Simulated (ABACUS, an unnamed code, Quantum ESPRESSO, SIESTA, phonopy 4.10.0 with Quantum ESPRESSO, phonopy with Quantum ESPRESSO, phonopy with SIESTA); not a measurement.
## InH3 (Pm-3m): modes at Γ in several programs

Wanted: relaxed cell and Γ modes of InH3 (Pm-3m), from more than one program.

Method: DFT LDA, plane waves, GBRV ultrasoft pseudopotentials (first level), in Quantum ESPRESSO 7.5.

The structure was built from a prototype and need not be the compound's stable phase.

## (1) Set-up

Symmetry: Pm-3m, No. 221, cubic system. Conventional cell: a = 4.268 Å, b = 4.268 Å, c = 4.268 Å, α = 90.00°, β = 90.00°, γ = 90.00°. In has 6 H at 2.13 Å nearest. Nearest to H lie 2 In at 2.13 Å. Farther neighbours are not listed.

## (2) A probe with smearing

A cheap run with smearing and empty bands tells whether the crystal has a gap, which sets the smearing width and the k meshes later on.

This step: DFT LDA, scalar-relativistic, plane waves, PAW; PAW set soft_1 (unnamed code).

The input, input.yaml:

```yaml
crystal:
  lattice:
    - [4.268, 0.0, 0.0]
    - [0.0, 4.268, 0.0]
    - [0.0, 0.0, 4.268]
  atoms:
    - { symbol: In, position: [0.0, 0.0, 0.0] }
    - { symbol: H, position: [0.5, 0.0, 0.0] }
    - { symbol: H, position: [0.0, 0.5, 0.0] }
    - { symbol: H, position: [0.0, 0.0, 0.5] }
kpoints:
  mp_grid: { grid: [4, 4, 4] }
hamiltonian:
  xc: lda
  pseudopotentials: { kind: paw, paw: { folder: soft_1 }, xc_functional: pbe }
scf:
  occupations: { method: gaussian, width: 0.1 }
output:
  forces: true
  stress: true
  eigenvalues: true
```

Launch:

```sh
> dft run input.yaml --threads 2 --pin off --max-ram 5120MiB --backend cpu --events-out ev --progress --plain --runs-dir out
```

Numbers of over 12 decimals in the logs are rounded to 6 here.

What it wrote:

```text
Engine: dft, x86_64-unknown-linux-gnu
Pseudopotentials: kind: paw
Pseudopotential: In, paw, valence charge 13, recommended cutoff 420 eV (normal), soft_1/In.paw
Pseudopotential: H, paw, valence charge 1, recommended cutoff 420 eV (normal), soft_1/H.paw
Functional definition: SPW92
  exchange = slater_x
  correlation = pw_c
Crystal: 4 atoms, lattice volume = 77.745 Å³
Basis set: ecut = 420 eV, 1503 PW (Γ)
Bands: 12, of which v1, the nominal top of the filled ones, is band 8 counted from 1 (7 counted from 0)
Symmetry: 48 space group operations
Space group: Pm-3m (ITA 221), of the structure as read, at distance tolerance 4.3e-5 Å
k-points: 10 of 64
Non-local potential: In, projectors of the file, l = 0: 2, l = 1: 2, l = 2: 2, l = 3: 1
Non-local potential: H, projectors of the file, l = 0: 2, l = 1: 1
PAW form: soft (Blöchl's): semilocal exchange-correlation on the pseudo side does not see the compensation charge
[...]
E_smearing   = -0.008023  (= −TS)
  E_closure    = 0.000000  (closes the sum)
  Σ components = -5501.899602   (vs F -5501.899602, Δ=0.00e0)
--- Forces (eV/Å), atoms counted from 1 ---
  atom   1  In     0.00000000     0.00000000     0.00000000
  atom   2  H      0.00000000     0.00000000    -0.00000000
  atom   3  H     -0.00000000    -0.00000000    -0.00000000
  atom   4  H     -0.00000000     0.00000000    -0.00000000
  max |Σ_I F_I| component: 1.72e-29 eV/Å
--- Stress (GPa, compression-positive) ---
       -8.616877      -0.000000       0.000000
        0.000000      -8.616877       0.000000
       -0.000000      -0.000000      -8.616877
  P = ⅓ Tr σ = -8.6169 GPa (-86.169 kbar)
--- Band table (eV; the first three rows and the last of 10) ---
  k-point 0: bands = [... 4 lower, -13.5855, -6.8001, 0.1905, 0.1905, 3.5935, 3.5935, 3.5935, 5.9731]
  k-point 1: bands = [... 4 lower, -13.5852, -6.4233, -1.5983, 0.2628, 3.8957, 3.8957, 4.1597, 7.6781]
  k-point 2: bands = [... 4 lower, -13.5848, -5.8197, -3.1074, 0.3385, 4.2712, 4.2712, 5.0269, 6.0789]
  k-point 9: bands = [... 4 lower, -13.6074, -2.6413, -2.5571, -2.5571, -2.5571, 5.6965, 5.6965, 5.6965]
[key lines of the parts left out:]
SCF converged after 7 iterations
Free energy (F): -5501.899602 eV
Fermi energy:    0.242078 eV
```

Elapsed: 0.42 s, on 2 threads of Intel Xeon Platinum 8559C (Emerald Rapids), shared host; peak memory 0.34 GiB; 0.63 s of CPU time.

Worked out from the results:

| Quantity | Value |
| --- | --- |
| pressure | -8.617 GPa |
| volume per atom | 19.44 Å³ |
| gap on the k-mesh | 0 eV |

No gap opens on this mesh, so smearing is kept; the start stands at -8.6 GPa.

## (3) Relaxing the cell, ABACUS LDA

A level has its own equilibrium cell, which is sought here; levels that aren't relaxed below take the first one's cell. Plane waves with PseudoDojo NC potentials: the basis doesn't move with the atoms and converges with the cutoff.

This step: DFT LDA, scalar-relativistic, plane waves, PseudoDojo norm-conserving pseudopotentials (ABACUS 3.10.1).

The input, relax.py:

```python
import os
import numpy as np
from ase.io import read, write
import re
import subprocess
from ase.calculators.calculator import Calculator, all_changes
from ase.data import atomic_masses, atomic_numbers
from ase.units import Bohr, GPa
from ase.constraints import FixSymmetry
from ase.optimize import BFGS
from ase.filters import FrechetCellFilter

INPUT = """INPUT_PARAMETERS
calculation scf
basis_type pw
dft_functional lda
ecutwfc 77.0
pseudo_dir ../pseudo
smearing_method fd
smearing_sigma 0.00735
scf_thr 1e-10
scf_nmax 200
mixing_type broyden
mixing_beta 0.5
symmetry 1
cal_force 1
cal_stress 1
"""
KPT = "K_POINTS\n0\nGamma\n10 10 10 0 0 0\n"


class Abacus(Calculator):
    implemented_properties = ['energy', 'free_energy', 'forces', 'stress']

    def calculate(self, atoms=None, properties=None, system_changes=all_changes):
        super().calculate(atoms, properties, system_changes)
        a, d = self.atoms, self.directory
        elements = list(dict.fromkeys(a.symbols))
        stru = 'ATOMIC_SPECIES\n' + ''.join(f'{e} {atomic_masses[atomic_numbers[e]]:.4f} {e}.upf\n' for e in elements)
        stru += f'\nLATTICE_CONSTANT\n{1 / Bohr:.10f}\n\nLATTICE_VECTORS\n' + ''.join('%.10f %.10f %.10f\n' % tuple(v) for v in a.cell)
        stru += '\nATOMIC_POSITIONS\nDirect\n'
        for e in elements:
            x = a.get_scaled_positions(wrap=False)[a.symbols == e]
            stru += f'\n{e}\n0.0\n{len(x)}\n' + ''.join('%.10f %.10f %.10f 1 1 1\n' % tuple(v) for v in x)
        os.makedirs(d, exist_ok=True)
        for name, text in (('INPUT', INPUT), ('KPT', KPT), ('STRU', stru)):
            open(f'{d}/{name}', 'w').write(text)
        subprocess.run('abacus > abacus.out', shell=True, cwd=d, check=True)
        log = open(f'{d}/OUT.ABACUS/running_scf.log').read()
        if 'convergence has not been achieved' in log:
            raise RuntimeError('SCF not converged')
        rows = lambda head, n, k: np.array([l.split()[-3:] for l in log.split(head)[-1].split('\n') if len(l.split()) == k and re.search(r'\d\.\d', l)][:n], float)
        self.results['energy'] = self.results['free_energy'] = float(re.findall(r'!FINAL_ETOT_IS\s+(\S+)', log)[-1])
        self.results['forces'] = rows('TOTAL-FORCE (eV/Angstrom)', len(a), 4)
        if 'TOTAL-STRESS' in log:
            self.results['stress'] = -rows('TOTAL-STRESS (KBAR)', 3, 3).flat[[0, 4, 8, 5, 2, 1]] * 0.1 * GPa


def calculator(label):
    return Abacus(directory=label)

atoms = read('POSCAR')
atoms.set_constraint(FixSymmetry(atoms, symprec=1e-3))
atoms.calc = calculator('relax')
opt = BFGS(FrechetCellFilter(atoms), trajectory='relax.traj')
if not opt.run(fmax=0.002, steps=80):
    raise RuntimeError('relaxation not converged')
print('cell', atoms.cell.cellpar().round(4), 'volume per atom', round(atoms.get_volume() / len(atoms), 4))
```

The input, POSCAR:

```
In H 
 1.0000000000000000
     4.2679999999999998    0.0000000000000000    0.0000000000000000
     0.0000000000000000    4.2679999999999998    0.0000000000000000
     0.0000000000000000    0.0000000000000000    4.2679999999999998
 In  H  
   1   3
Direct
  0.0000000000000000  0.0000000000000000  0.0000000000000000
  0.5000000000000000  0.0000000000000000  0.0000000000000000
  0.0000000000000000  0.5000000000000000  0.0000000000000000
  0.0000000000000000  0.0000000000000000  0.5000000000000000
```

Launch:

```sh
> OMP_NUM_THREADS=2 python relax.py
```

What it wrote:

```text
Info: Local MPI proc number: 1,OpenMP thread number: 2,Total thread number: 2,Local thread limit: 192
Info: Local MPI proc number: 1,OpenMP thread number: 2,Total thread number: 2,Local thread limit: 192
Info: Local MPI proc number: 1,OpenMP thread number: 2,Total thread number: 2,Local thread limit: 192
```

The run was cut off at its time limit.

The time allotted to this level ran out, so this level gives no phonons.

## (4) Relaxing the cell, Quantum ESPRESSO LDA

A level has its own equilibrium cell, which is sought here; levels that aren't relaxed below take the first one's cell. Plane waves with GBRV ultrasoft potentials: the basis doesn't move with the atoms and converges with the cutoff.

This step: DFT LDA, plane waves, GBRV ultrasoft pseudopotentials (Quantum ESPRESSO 7.5).

The input, relax.py:

```python
import os
import numpy as np
from ase.io import read, write
from ase.calculators.espresso import Espresso, EspressoProfile
from ase.constraints import FixSymmetry
from ase.optimize import BFGS
from ase.filters import FrechetCellFilter

def calculator(label):
    return Espresso(profile=EspressoProfile(command='mpirun -n 2 pw.x -nk 2', pseudo_dir=os.path.abspath('pseudo')), directory=label,
                    pseudopotentials={'In': 'In.upf', 'H': 'H.upf'}, kpts=(10, 10, 10),
                    input_data=dict(ecutwfc=54.0, ecutrho=324.0, occupations='smearing', smearing='fd', degauss=0.00735, conv_thr=1e-10,
                                    mixing_beta=0.7, electron_maxstep=200, tprnfor=True, tstress=True))

atoms = read('POSCAR')
atoms.set_constraint(FixSymmetry(atoms, symprec=1e-3))
atoms.calc = calculator('relax')
opt = BFGS(FrechetCellFilter(atoms), trajectory='relax.traj')
if not opt.run(fmax=0.002, steps=80):
    raise RuntimeError('relaxation not converged')
print('cell', atoms.cell.cellpar().round(4), 'volume per atom', round(atoms.get_volume() / len(atoms), 4))
```

POSCAR is that of step 3.

Launch:

```sh
> python relax.py
```

What it wrote:

```text
[clock times left out]
Step          Energy          fmax
BFGS:    0    -1855.860671        1.051907
BFGS:    1    -1855.907503        1.031049
BFGS:    2    -1856.425167        0.677887
BFGS:    3    -1856.689759        0.182383
BFGS:    4    -1856.705142        0.041724
BFGS:    5    -1856.706103        0.001787
cell [ 3.7902  3.7902  3.7902 90.     90.     90.    ] volume per atom 13.6118
```

Relaxation path:

```
step  energy less that of the first step (eV)  volume (Å³)
   1                                   0.0000        77.75
   2                                  -0.0468        76.87
   3                                  -0.5645        66.17
   4                                  -0.8291        56.95
   5                                  -0.8445        53.89
   6                                  -0.8454        54.45
```

```
conventional cell, symmetrised  before  after   change
                         a (Å)   4.268  3.790  -11.2 %
                         b (Å)   4.268  3.790  -11.2 %
                         c (Å)   4.268  3.790  -11.2 %
              volume (Å³/atom)   19.44  13.61  -30.0 %
```

Final coordinates:

```cif
data_structure
_symmetry_space_group_name_H-M 'P 1'
_symmetry_Int_Tables_number 1
_cell_length_a 3.7902
_cell_length_b 3.7902
_cell_length_c 3.7902
_cell_angle_alpha 90.000
_cell_angle_beta 90.000
_cell_angle_gamma 90.000
_cell_volume 54.45
loop_
_atom_site_label
_atom_site_type_symbol
_atom_site_fract_x
_atom_site_fract_y
_atom_site_fract_z
_atom_site_occupancy
In1 In 0.00000 0.00000 0.00000 1
H2 H 0.50000 0.00000 0.00000 1
H3 H 0.00000 0.50000 0.00000 1
H4 H 0.00000 0.00000 0.50000 1
```

Worked out from the results:

```yaml
volume_per_atom: 13.61 Å³
```

The cutoff is raised for this step, since the stress converges more slowly than the forces and a low one would shrink the cell.

## (5) Displaced cells, Quantum ESPRESSO LDA (own cell)

At the zone centre all cells move alike, so single atoms of the unit cell are moved, by 0.03 Å along the few directions that symmetry leaves unlike.

The input, forces.py:

```python
import os
import numpy as np
from ase.io import read, write
from ase.calculators.espresso import Espresso, EspressoProfile
from glob import glob

def calculator(label):
    return Espresso(profile=EspressoProfile(command='mpirun -n 2 pw.x -nk 2', pseudo_dir=os.path.abspath('pseudo')), directory=label,
                    pseudopotentials={'In': 'In.upf', 'H': 'H.upf'}, kpts=(10, 10, 10),
                    input_data=dict(ecutwfc=40.0, ecutrho=240.0, occupations='smearing', smearing='fd', degauss=0.00735, conv_thr=1e-10,
                                    mixing_beta=0.7, electron_maxstep=200, tprnfor=True, tstress=False))

forces = []
for name in sorted(glob('POSCAR-*')):
    atoms = read(name, format='vasp')
    atoms.calc = calculator(name.replace('POSCAR', 'disp'))
    forces.append(atoms.get_forces())
    print(name, 'energy', round(atoms.get_potential_energy(), 6), 'eV  largest force', round(float(abs(forces[-1]).max()), 5), 'eV/A', flush=True)
np.save('forces.npy', np.array(forces))
```

The input, POSCAR:

```
In H 
 1.0000000000000000
     3.7901710999999985    0.0000000000000000    0.0000000000000000
     0.0000000000000000    3.7901710999999985    0.0000000000000000
     0.0000000000000000    0.0000000000000000    3.7901710999999985
 In  H  
   1   3
Direct
  0.0000000000000000  0.0000000000000000  0.0000000000000000
  0.5000000000000000  0.0000000000000000  0.0000000000000000
  0.0000000000000000  0.5000000000000000  0.0000000000000000
  0.0000000000000000  0.0000000000000000  0.5000000000000000
```

The input, displace.py:

```python
import phonopy
from phonopy.interface.calculator import read_crystal_structure, write_supercells_with_displacements

cell, info = read_crystal_structure('POSCAR', interface_mode='vasp')
ph = phonopy.Phonopy(cell, supercell_matrix=[1, 1, 1], primitive_matrix='P')
ph.generate_displacements(distance=0.03)
write_supercells_with_displacements('vasp', ph.supercell, ph.supercells_with_displacements)
ph.save('phonopy_disp.yaml')
print(len(ph.supercells_with_displacements), 'displaced supercells of', len(ph.supercell), 'atoms')
```

Launch:

```sh
> python displace.py
> python forces.py
```

What it wrote:

```text
POSCAR-001 energy -1856.652022 eV  largest force 0.17753 eV/A
POSCAR-002 energy -1856.652155 eV  largest force 0.1815 eV/A
```

The largest force component is 0.18 eV/Å. The forces are taken at 40 Ry, well under the cutoff of the relaxation, so they carry a larger basis error.

## (6) From forces to phonons, Quantum ESPRESSO LDA (own cell)

Forces over shifts give the constants, symmetry fills in the rest, and the drift of the forces is removed so that the acoustic modes vanish at Γ.

The input, phonons.py:

```python
import numpy as np
import phonopy

ph = phonopy.load('phonopy_disp.yaml', produce_fc=False, is_nac=False)
f = np.load('forces.npy')
ph.forces = f - f.mean(axis=1, keepdims=True)
ph.produce_force_constants()
ph.symmetrize_force_constants()
ph.run_qpoints([[0, 0, 0]])
print('THz', np.round(ph.qpoints.frequencies[0], 3))
ph.set_irreps([0, 0, 0], degeneracy_tolerance=0.05)
ph.show_irreps()
```

Launch:

```sh
> python phonons.py
```

What it wrote:

```text
THz [-0.     0.     0.    10.49  10.49  10.49  12.672 12.672 12.672 46.79
 46.79  46.79 ]

-------------------------------
  Irreducible representations
-------------------------------
q-point: [0. 0. 0.]
Point group: m-3m
Point group at q-point: m-3m

Original rotation matrices:

     1         2         3         4         5         6
 --------  --------  --------  --------  --------  --------
  1  0  0  -1  0  0   0 -1  0   0  1  0  -1  0  0   1  0  0
  0  1  0   0 -1  0   1  0  0  -1  0  0   0 -1  0   0  1  0
  0  0  1   0  0 -1   0  0  1   0  0 -1   0  0  1   0  0 -1

     7         8         9        10        11        12
 --------  --------  --------  --------  --------  --------
  0  1  0   0 -1  0   1  0  0  -1  0  0   0 -1  0   0  1  0
 -1  0  0   1  0  0   0 -1  0   0  1  0  -1  0  0   1  0  0
  0  0  1   0  0 -1   0  0 -1   0  0  1   0  0 -1   0  0  1

    13        14        15        16        17        18
 --------  --------  --------  --------  --------  --------
 -1  0  0   1  0  0   0  1  0   0 -1  0   0  0  1   0  0 -1
  0  1  0   0 -1  0   1  0  0  -1  0  0   1  0  0  -1  0  0
  0  0 -1   0  0  1   0  0 -1   0  0  1   0  1  0   0 -1  0

    19        20        21        22        23        24
 --------  --------  --------  --------  --------  --------
  0  0  1   0  0 -1   0  0  1   0  0 -1   0  0  1   0  0 -1
  0 -1  0   0  1  0  -1  0  0   1  0  0   0  1  0   0 -1  0
  1  0  0  -1  0  0   0 -1  0   0  1  0  -1  0  0   1  0  0

    25        26        27        28        29        30
 --------  --------  --------  --------  --------  --------
  0  0 -1   0  0  1   0  0 -1   0  0  1   0  0 -1   0  0  1
  1  0  0  -1  0  0   0 -1  0   0  1  0  -1  0  0   1  0  0
  0 -1  0   0  1  0  -1  0  0   1  0  0   0  1  0   0 -1  0

    31        32        33        34        35        36
 --------  --------  --------  --------  --------  --------
  0  0 -1   0  0  1   0  1  0   0 -1  0   1  0  0  -1  0  0
[...]
37        38        39        40        41        42
 --------  --------  --------  --------  --------  --------
[...]
43        44        45        46        47        48
 --------  --------  --------  --------  --------  --------
[...]
Transformation matrix:

 1.000  0.000  0.000
 0.000  1.000  0.000
 0.000  0.000  1.000

Rotation matrices after transformation matrix:

     E         i        C4        S4       C4^2       sgh
 --------  --------  --------  --------  --------  --------
[...]
C4        S4       C4^2       sgh       C2        sgd
 --------  --------  --------  --------  --------  --------
[...]
C4^2       sgh       C2        sgd       C3        S6
 --------  --------  --------  --------  --------  --------
[...]
C2        sgd       C3        S6        C4        S4
 --------  --------  --------  --------  --------  --------
[...]
C3        S6        C2        sgd       C3        S6
 --------  --------  --------  --------  --------  --------
[...]
C4        S4        C3        S6        C4        S4
 --------  --------  --------  --------  --------  --------
[...]
0  1  0   0 -1  0   0  0  1   0  0 -1   0  0  1   0  0 -1
  1  0  0  -1  0  0   1  0  0  -1  0  0   0 -1  0   0  1  0

    C3        S6        C2        sgd       C3        S6
 --------  --------  --------  --------  --------  --------
  0 -1  0   0  1  0  -1  0  0   1  0  0   0 -1  0   0  1  0
  0  0  1   0  0 -1   0  0  1   0  0 -1   0  0 -1   0  0  1
 -1  0  0   1  0  0   0  1  0   0 -1  0   1  0  0  -1  0  0

    C2        sgd       C3        S6        C4        S4
 --------  --------  --------  --------  --------  --------
 -1  0  0   1  0  0   0  1  0   0 -1  0   1  0  0  -1  0  0
  0  0 -1   0  0  1   0  0 -1   0  0  1   0  0 -1   0  0  1
  0 -1  0   0  1  0  -1  0  0   1  0  0   0  1  0   0 -1  0

Character table:

  1 (   0.000): T1u
    ( 3,   0.0) ( 3, 180.0) ( 1,   0.0) ( 1, 180.0) ( 1, 180.0) ( 1,   0.0)
    ( 1,   0.0) ( 1, 180.0) ( 1, 180.0) ( 1,   0.0) ( 1, 180.0) ( 1,   0.0)
    ( 1, 180.0) ( 1,   0.0) ( 1, 180.0) ( 1,   0.0) ( 0,   0.0) ( 0,   0.0)
    ( 1, 180.0) ( 1,   0.0) ( 0,   0.0) ( 0,   0.0) ( 1,   0.0) ( 1, 180.0)
    ( 0,   0.0) ( 0,   0.0) ( 1, 180.0) ( 1,   0.0) ( 0,   0.0) ( 0,   0.0)
    ( 1,   0.0) ( 1, 180.0) ( 0,   0.0) ( 0,   0.0) ( 1,   0.0) ( 1, 180.0)
    ( 0,   0.0) ( 0,   0.0) ( 1, 180.0) ( 1,   0.0) ( 0,   0.0) ( 0,   0.0)
    ( 1, 180.0) ( 1,   0.0) ( 0,   0.0) ( 0,   0.0) ( 1,   0.0) ( 1, 180.0)

  4 (  10.490): T1u
    ( 3,   0.0) ( 3, 180.0) ( 1,   0.0) ( 1, 180.0) ( 1, 180.0) ( 1,   0.0)
    ( 1,   0.0) ( 1, 180.0) ( 1, 180.0) ( 1,   0.0) ( 1, 180.0) ( 1,   0.0)
    ( 1, 180.0) ( 1,   0.0) ( 1, 180.0) ( 1,   0.0) ( 0,   0.0) ( 0,   0.0)
    ( 1, 180.0) ( 1,   0.0) ( 0,   0.0) ( 0,   0.0) ( 1,   0.0) ( 1, 180.0)
    ( 0,   0.0) ( 0,   0.0) ( 1, 180.0) ( 1,   0.0) ( 0,   0.0) ( 0,   0.0)
    ( 1,   0.0) ( 1, 180.0) ( 0,   0.0) ( 0,   0.0) ( 1,   0.0) ( 1, 180.0)
    ( 0,   0.0) ( 0,   0.0) ( 1, 180.0) ( 1,   0.0) ( 0,   0.0) ( 0,   0.0)
    ( 1, 180.0) ( 1,   0.0) ( 0,   0.0) ( 0,   0.0) ( 1,   0.0) ( 1, 180.0)

  7 (  12.672): T2u
[...]
10 (  46.790): T1u
    ( 3,   0.0) ( 3, 180.0) ( 1,   0.0) ( 1, 180.0) ( 1, 180.0) ( 1,   0.0)
    ( 1,   0.0) ( 1, 180.0) ( 1, 180.0) ( 1,   0.0) ( 1, 180.0) ( 1,   0.0)
    ( 1, 180.0) ( 1,   0.0) ( 1, 180.0) ( 1,   0.0) ( 0,   0.0) ( 0,   0.0)
    ( 1, 180.0) ( 1,   0.0) ( 0,   0.0) ( 0,   0.0) ( 1,   0.0) ( 1, 180.0)
    ( 0,   0.0) ( 0,   0.0) ( 1, 180.0) ( 1,   0.0) ( 0,   0.0) ( 0,   0.0)
    ( 1,   0.0) ( 1, 180.0) ( 0,   0.0) ( 0,   0.0) ( 1,   0.0) ( 1, 180.0)
    ( 0,   0.0) ( 0,   0.0) ( 1, 180.0) ( 1,   0.0) ( 0,   0.0) ( 0,   0.0)
    ( 1, 180.0) ( 1,   0.0) ( 0,   0.0) ( 0,   0.0) ( 1,   0.0) ( 1, 180.0)
```

Numbers from this step:

```yaml
highest_optical_zone_centre_mode_no_lo_to_term: 1561 cm⁻¹
lowest_optical_zone_centre_mode: 349.9 cm⁻¹
```

No LO-TO term; unit eigenvectors of the mass-weighted matrix. Modes at Γ, with each element's share of the kinetic energy:

```
mode  frequency (cm⁻¹)  symmetry  In %  H %
   1               0.0       T1u    97    3
   2               0.0       T1u    97    3
   3               0.0       T1u    97    3
   4             349.9       T1u     2   98
   5             349.9       T1u     2   98
   6             349.9       T1u     2   98
   7             422.7       T2u     0  100
   8             422.7       T2u     0  100
   9             422.7       T2u     0  100
  10            1560.7       T1u     0  100
  11            1560.7       T1u     0  100
  12            1560.7       T1u     0  100
```

Displacements in mode 6 (349.9 cm⁻¹), the largest set to 1:
```
In1  0.00  0.00 -0.02
H2   0.00 -0.14  1.00
H3   0.00 -0.04  1.00
H4   0.00 -0.14  0.31
```

Displacements in mode 12 (1560.7 cm⁻¹), the largest set to 1:
```
In1  0.00  0.00 -0.01
H2   0.00  0.13 -0.16
H3   0.00 -0.78 -0.16
H4   0.00  0.13  1.00
```

The lowest optical mode at Γ lies at 350 cm⁻¹.

(Part 1 of 2 ends here.)

[Host names and launcher messages were left out of these logs when they were recorded.]

[Logs are printed without paths, hosts, clocks, repeated set-up lines and the standing remarks that a program may print on its own settings, such as how far it seeks lower states.]

[Hosts, paths, dates, database ids (printed as entryN), source tags and the programs' standing remarks are cut or masked in the printed files.]
